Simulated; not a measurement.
## GaP (model cell, started as rocksalt type): from the cell to its phonons

How does GaP (model cell, started as rocksalt type) vibrate, and is this structure a minimum?

Method: DFT PBEsol, scalar-relativistic, plane waves, PAW.

Report form: the programs' logs are mostly left out.

The structure was built from a prototype and need not be the compound's stable phase.

**1. Set-up**

It takes space group Fm-3m (No. 225, cubic). The conventional cell has a = 5.140 Å, b = 5.140 Å, c = 5.140 Å, α = 90.00°, β = 90.00°, γ = 90.00°. Ga has 6 P at 2.57 Å nearest. Nearest to P lie 6 Ga at 2.57 Å. Farther neighbours are not listed.

**2. Bringing the structure to rest**

Harmonic phonons are second derivatives at a point where the forces vanish, and they are wanted at zero stress, so atoms and cell are relaxed first.

The input, input.yaml:

```yaml
crystal:
  lattice:
    - [0.0, 2.57, 2.57]
    - [2.57, 0.0, 2.57]
    - [2.57, 2.57, 0.0]
  atoms:
    - { symbol: Ga, position: [0.0, 0.0, 0.0] }
    - { symbol: P, position: [0.5, 0.5, 0.5] }
kpoints:
  mp_grid: { grid: [12, 12, 12] }
hamiltonian:
  xc: pbesol
scf:
  occupations: { method: gaussian, width: 0.1 }
output:
  forces: true
  stress: true
  eigenvalues: true
relax:
  adjacent_minimum: "off"
  f_tol: 0.005
  max_steps: 80
  cell: { stress_tol: 0.05 }
```

The run is started by

```sh
$ dft run input.yaml --threads 4 --pin off --max-ram 7168MiB --backend cpu --events-out ev --progress --plain --runs-dir out
```

Wall time 2.3 s (4 threads of Arm Neoverse V2, shared host); peak memory 0.34 GiB.

The steps of the relaxation:

```tsv
step	energy less that of the first step (eV)	largest force component (eV/Å)	pressure (GPa)	volume (Å³)
1	0.0000	0.0000	-2.71	33.95
2	-0.0086	0.0000	-0.32	33.08
3	-0.0088	0.0000	0.02	32.96
4*	-0.0085	0.0000	0.01	32.96
```

Relaxation steps marked * repeat the geometry before them on a plane-wave basis chosen anew for their cell, so energy and pressure can jump there.

The run keeps the 48 symmetry operations that it works with, so distortions that break them were not tested.

```tsv
conventional cell, symmetrised	before	after	change
a (Å)	5.140	5.090	-1.0 %
b (Å)	5.140	5.090	-1.0 %
c (Å)	5.140	5.090	-1.0 %
volume (Å³/atom)	16.97	16.48	-2.9 %
```

The relaxed structure:

```xyz
2
Lattice="0.0000 2.5449 2.5449 2.5449 0.0000 2.5449 2.5449 2.5449 0.0000" Properties=species:S:1:pos:R:3 pbc="T T T"
Ga    0.0000    0.0000    0.0000
P     2.5449    2.5449    2.5449
```

This step gave:

```
pressure          : 0.01389 GPa
volume per atom   : 16.48 Å³
gap on the k-mesh : 0 eV
```

In this step the volume went from 16.97 to 16.48 Å³/atom.

**3. Tight relaxation**

Phonons need a cell at rest on their own settings, so the relaxation is repeated with tight tolerances on forces and stress, using the mesh and the filling of the phonon run that follows.

input.yaml, the sections that differ from step 2:

```yaml
crystal:
  lattice:
    - [0.0, 2.544912232, 2.544912232]
    - [2.544912232, 0.0, 2.544912232]
    - [2.544912232, 2.544912232, 0.0]
  atoms:
    - { symbol: Ga, position: [0.0, 0.0, 0.0] }
    - { symbol: P, position: [0.5, 0.5, 0.5] }
scf:
  occupations: { method: methfessel_paxton, width: 0.15 }
relax:
  adjacent_minimum: "off"
  f_tol: 0.001
  max_steps: 60
  cell: { stress_tol: 0.01 }
# kpoints, hamiltonian, output: as in step 2
```

Wall time 1.3 s (4 threads); peak memory 0.33 GiB; 4.4 s of CPU time.

Little changed from the start: no atom moved by 0.005 Å and no cell edge by 0.1 %.

Numbers from this step:

```yaml
pressure: -0.001774 GPa
```

The forces vanish by symmetry and the pressure is -0.002 GPa, within the tolerances set. The cell now holds 16.48 Å³/atom.

**4. Modes at Γ**

The zone centre comes first: it holds the modes that light can see, as far as symmetry allows. No field response is asked, since the mesh shows no gap.

input.yaml, as its differences from that of step 3:

```diff
@@ -15,9 +15,4 @@
 output:
-  forces: true
-  stress: true
   eigenvalues: true
-relax:
-  adjacent_minimum: "off"
-  f_tol: 0.001
-  max_steps: 60
-  cell: { stress_tol: 0.01 }
+phonons:
+  method: dfpt
```

Wall time 5.4 s (4 threads); peak memory 0.51 GiB.

Numbers from this step:

```
sum-rule residual before enforcement                    : 4.95e-5 eV/Å²
point group                                             : m-3m
highest optical mode at the zone centre (no LO-TO term) : 170.4 cm⁻¹
lowest optical zone-centre mode                         : 170.4 cm⁻¹
```

Patterns of degenerate modes are one choice out of their space. Modes at Γ, with each element's share of the kinetic energy:

```tsv
mode	frequency (cm⁻¹)	symmetry	Ga %	P %
1	0.0	acoustic	69	31
2	0.0	acoustic	69	31
3	0.0	acoustic	69	31
4	170.4	T1u	31	69
5	170.4	T1u	31	69
6	170.4	T1u	31	69
```

Displacements in mode 5 (170.4 cm⁻¹), the largest set to 1:
```
Ga1  0.00  0.00 -0.44
P2   0.00  0.00  1.00
```

Before it was imposed, the acoustic sum rule was missed by 4.9e-5 eV/Å². Small misses are needed for a sound result but don't prove that mesh and cutoff are converged. The lowest optical mode is real, 170 cm⁻¹.

**5. Response at finite wavevector**

Stability and thermal properties need the whole zone. Linear response on a 4×4×4 q mesh gives force constants as far as a supercell of that size would.

input.yaml, as its differences from that of step 4:

```diff
@@ -18 +18,8 @@
   method: dfpt
+  qmesh: [4, 4, 4]
+  temperatures: { t_max: 1000, t_step: 50 }
+  qpath:
+    path:
+      - [[0.0, 0.0, 0.0], [0.5, 0.0, 0.5], [0.625, 0.25, 0.625]]
+      - [[0.375, 0.375, 0.75], [0.0, 0.0, 0.0], [0.5, 0.5, 0.5], [0.5, 0.25, 0.75], [0.5, 0.0, 0.5]]
+    npoints: 10
```

Wall time 2.6 min (4 threads); peak memory 1.9 GiB.

This step gave:

* sum-rule residual before enforcement: 4.83e-5 eV/Å²
* lowest frequency on the path: -80.64 cm⁻¹
* highest frequency on the path or at a solved wavevector: 278.2 cm⁻¹
* lowest mode on the q mesh (acoustic modes at Γ apart): 35.3 cm⁻¹

Frequencies (cm⁻¹) solved at each irreducible wavevector; negative means imaginary. Frequencies by wavevector, by row:

```tsv
q in reciprocal lattice units	star	mode 1	mode 2	mode 3	mode 4	mode 5	mode 6
0 0 0	1	0	0	0	170.4	170.4	170.4
0 0 0.25	8	35.3	35.3	102.1	102.1	123.3	223.1
0 0 -0.5	4	103.4	103.4	121.4	121.4	171.2	264.4
0 0.25 0.25	6	40.5	40.5	128	143.4	178.7	178.7
0 0.25 -0.5	24	87.5	113.3	133.6	169	215.3	262.1
0 0.25 -0.25	12	51	85.4	130.1	152.3	228.8	230.3
0 -0.5 -0.5	3	46.2	46.2	102	212.9	212.9	271
0.25 -0.5 -0.25	6	93.5	93.5	142.1	209.6	247.4	247.4
```

Interpolated from a 4×4×4 q mesh. The phonon branches at the labelled points (cm⁻¹):

```tsv
point	branch 1	branch 2	branch 3	branch 4	branch 5	branch 6
Γ	0	0	0	170	170	170
halfway	40	40	128	143	179	179
X	46	46	102	213	213	271
halfway	64	81	104	202	222	275
U	91	104	122	176	240	278
jump to K	91	104	122	176	240	278
halfway	-78	70	112	139	192	202
Γ	0	0	0	170	170	170
halfway	35	35	102	102	123	223
L	103	103	121	121	171	264
halfway	103	116	150	154	214	266
W	94	94	142	210	247	247
halfway	66	104	107	212	215	274
X	46	46	102	213	213	271
```

Tetrahedra on a 24×24×24 mesh, mean over bins of 5 cm-1. Interpolated from a 4×4×4 q mesh. Phonon density of states against wavenumber; read off at these points:

```tsv
wavenumber (cm⁻¹)	phonon density of states (1/cm⁻¹/cell)
-82	7.0e-5
-72	0.00116
-62	0.0016
-52	0.00179
-42	0.00202
-32	0.00203
-22	0.00181
-12	0.00157
-2	0.00151
8	0.00158
12	0.00151
22	0.00185
32	0.00262
42	0.00877
52	0.0139
62	0.0164
72	0.0196
82	0.0239
92	0.0336
102	0.0499
112	0.0484
122	0.0256
132	0.0380
142	0.0386
152	0.0438
162	0.0209
172	0.0189
182	0.0179
188	0.0181
198	0.0190
208	0.0203
218	0.0185
228	0.0185
238	0.0197
248	0.0140
258	0.0228
262	0.0323
268	0.0270
278	0.00275
```

Phonopy on the run's constants, 19x19x19 mesh, Gaussian sigma 2.8 cm-1. Interpolated from a 4×4×4 q mesh. Table of partial phonon density of states by wavenumber; read off at these points; values in 1/cm⁻¹/cell:

```tsv
wavenumber (cm⁻¹)	Ga	P
-90.0	0	1.3e-5
-80.0	0	5.8e-4
-70.0	3.0e-5	0.00188
-60.0	4.0e-5	0.00154
-50.0	1.1e-4	0.00246
-40.0	3.1e-4	0.00184
-30.0	3.0e-4	0.00156
-20.0	6.4e-4	0.00135
-10.0	4.1e-5	2.3e-4
0.0	6.0e-5	2.4e-4
10.0	5.0e-4	0.00124
20.0	6.0e-4	0.002
30.0	8.2e-4	0.00195
40.0	0.00346	0.00196
50.0	0.00850	0.00465
60.0	0.00965	0.00570
70.0	0.0136	0.00715
80.0	0.0164	0.00759
90.0	0.0218	0.00986
100.0	0.0366	0.0142
110.0	0.0389	0.00798
112.5	0.0410	0.0078
120.0	0.0255	0.00443
130.0	0.0261	0.00907
140.0	0.0282	0.00731
141.8	0.0292	0.00816
150.0	0.0262	0.00855
151.5	0.0283	0.00887
160.0	0.0123	0.0108
170.0	0.00795	0.0138
180.0	0.00345	0.0128
190.0	0.00286	0.0130
200.0	0.00311	0.0171
210.0	0.00308	0.0177
220.0	0.00225	0.0174
230.0	0.00168	0.0179
240.0	0.00133	0.0187
250.0	9.3e-4	0.0146
260.0	0.00152	0.0245
263.9	0.00183	0.0305
270.0	0.00137	0.0175
280.0	1.4e-4	0.00150
290.0	0	0
```

Second derivatives of the energy by pair, one row for each kind of neighbour of each atom listed. Each entry sums the pair over the periodic images of the supercell that the q mesh stands for, and in a polar crystal it holds the long-range dipole part too. Force constants by pair, by row:

```tsv
atom	neighbour	distance (Å)	third of the trace (eV/Å²)	along the pair's line (eV/Å²)
Ga1	itself	0	4.1	–
Ga1	P	2.545	-0.2911	-1.219
Ga1	Ga	3.599	-0.1246	-0.4402
Ga1	P	4.408	0.0356	0.1261
Ga1	Ga	5.09	-0.1486	-0.4662
Ga1	P	5.691	-0.0149	0.0237
Ga1	Ga	6.234	0.0031	-0.0096
Ga1	Ga	7.198	0.0024	-0.0727
P2	itself	0	4.117	–
P2	Ga	2.545	-0.2911	-1.219
P2	P	3.599	-0.3397	-1.106
P2	Ga	4.408	0.0356	0.1261
P2	P	5.09	0.0765	0.351
P2	Ga	5.691	-0.0149	0.0237
P2	P	6.234	0.0627	0.0771
P2	P	7.198	-0.0093	-0.2765
```

Symmetry leaves 8 wavevectors to solve. The lowest mode among them, the acoustic zeros apart, lies at q = (0, 0, 0.25) and is real, 35.3 cm⁻¹. Between them the interpolated path dips to 81i cm⁻¹.

**6. Another isotope**

An isotope changes the mass and not the force constants, so no new electronic calculation is needed; the shifts show which modes move this element.

The same force constants with the mass of Ga changed from 69.723 to 70.925 u (phonopy, no LO-TO term). Both lists are sorted by frequency; levels can cross, so a row need not hold one and the same mode. Modes under 3 cm⁻¹ are left out. Isotope shifts, by row:

```tsv
q	rank	natural mass (cm⁻¹)	changed mass (cm⁻¹)
0 0 0	4	170.4	169.9
0 0 0	5	170.4	169.9
0 0 0	6	170.4	169.9
0 0 0.25	1	35.3	35.27
0 0 0.25	2	35.3	35.27
0 0 0.25	3	102.1	101.3
0 0 0.25	4	102.1	101.3
0 0 0.25	5	123.3	122.3
0 0 0.25	6	223.1	223
0 0 -0.5	1	103.4	103.4
0 0 -0.5	2	103.4	103.4
0 0 -0.5	3	121.4	120.4
0 0 -0.5	4	121.4	120.4
0 0 -0.5	5	171.2	169.7
0 0 -0.5	6	264.4	264.4
0 0.25 0.25	1	40.46	40.21
0 0.25 0.25	2	40.46	40.21
0 0.25 0.25	3	128	128
0 0.25 0.25	4	143.4	142.2
0 0.25 0.25	5	178.7	178.3
0 0.25 0.25	6	178.7	178.3
```

A mode of this element alone would shift by -0.85 %. The highest zone-centre frequency without the field goes from 170.4 to 169.9 cm⁻¹ (-0.3 %). The product of the frequency ratios over all optical modes at Γ is 0.992; the product rule, (m/m′)^(3k/2) (M′/M)^(3/2) with k = 1 such atoms and M the mass of the cell, gives 0.992.

**7. What came out**

```yaml
space_group_after_relaxation_within_0p01_a: Fm-3m
volume_per_atom: 16.5 Å³
electronic_character: no gap on this mesh
highest_optical_mode_at_the_zone_centre_no_lo_to_term: 170 cm⁻¹
lowest_optical_zone_centre_mode: 170 cm⁻¹
lowest_mode_on_the_q_mesh_acoustic_modes_at_gamma_apart: 35.3 cm⁻¹
highest_frequency_on_the_path_or_at_a_solved_wavevector: 278 cm⁻¹
imaginary_modes_on_the_4x4x4_q_mesh: none
```

**Reading.** No mode is imaginary at the 8 irreducible wavevectors solved, but between them the interpolated path dips to 80.6i cm⁻¹, so stability is not settled. The optical modes at Γ form one degenerate level at 170 cm⁻¹. The highest mode in this list at Γ, 170.4 cm⁻¹, has its largest share on P (69 % of the kinetic energy). The interpolated path dips to 81i cm⁻¹ between the solved wavevectors, which may come from the interpolation; a denser q mesh would tell. With no gap, or one that is small against the smearing, the frequencies hang on the k mesh and the smearing, most of all near Kohn anomalies. The starting cell was built on a prototype and not taken from a measurement, so the phase need not exist. These are harmonic frequencies at zero temperature: anharmonic shifts, linewidths and thermal expansion are left out.

[Logs are printed without paths, hosts, clocks, repeated set-up lines and the standing remarks that a program may print on its own settings, such as how far it seeks lower states.]

[Hosts, paths, dates, database ids (printed as entryN), source tags and the programs' standing remarks are cut or masked in the printed files.]
